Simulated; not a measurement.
The compound is NiS2 (1T sheet).

The cell holds 3 atoms: 1 Ni and 2 S. Its edges and angles: a = 3.348 Å, b = 3.348 Å, c = 29.452 Å, α = 90.0°, β = 90.0°, γ = 120.0°. Vacuum lies along c.

```
Ni S
1.0
    -2.36734    0.00000   -2.36734
     0.00000    2.36734    2.36734
    17.00431   17.00431  -17.00431
Ni S
1 2
Direct
  0.00000 0.00000 0.31960
  0.33333 0.66667 0.35934
  0.66667 0.33333 0.27987
```

The structure was relaxed with PBE. The structure was generated from a model, not taken from a measurement. The runs that relaxed it are not among those shown. The program's search for lower electronic states was switched off, so nothing shows that the state found is the lowest. PAW set soft_2, made with PBE.

A constrained-RPA run (non-magnetic PBE; Ni t2g + anion p, bands v9 to v1, 6×6×1 mesh, medium accuracy) builds 9 functions on bands 6.2 eV wide, with 18.0 electrons in the window. The bare on-site interaction is 24.6 eV and the bare J 0.91 eV.

Question: What U and J survive the screening?

On the Ni t2g shell, U = 3.42 eV (14 % of the bare value), U′ = 2.08 eV, J = 0.67 eV.

The parent state is non-magnetic and the interaction static (zero frequency); U depends on the window and the orbitals, so it belongs to this model alone. A window that holds the anion p bands defines a model with explicit ligands; its U belongs to that model and is not the U of DFT+U.

The run (SCF and constrained RPA, PBE, NiS2, 3 atoms, k-mesh 12×12×1, cutoff 420 eV, screening k-mesh 6×6×1) took 2.6 min on 8 threads of Arm Neoverse V2, shared host.

[Paths, hosts, dates, memory and timing lines, banners, echoed tables and standing remarks are left out of the program output.]

[Logs are printed without paths, hosts, clocks, repeated set-up lines and the standing remarks that a program may print on its own settings, such as how far it seeks lower states.]

[Runs of the session that timed out or met a known fault of the program may be left out.]

[Hosts, paths, dates, database ids (printed as entryN), source tags and the programs' standing remarks are cut or masked in the printed files.]
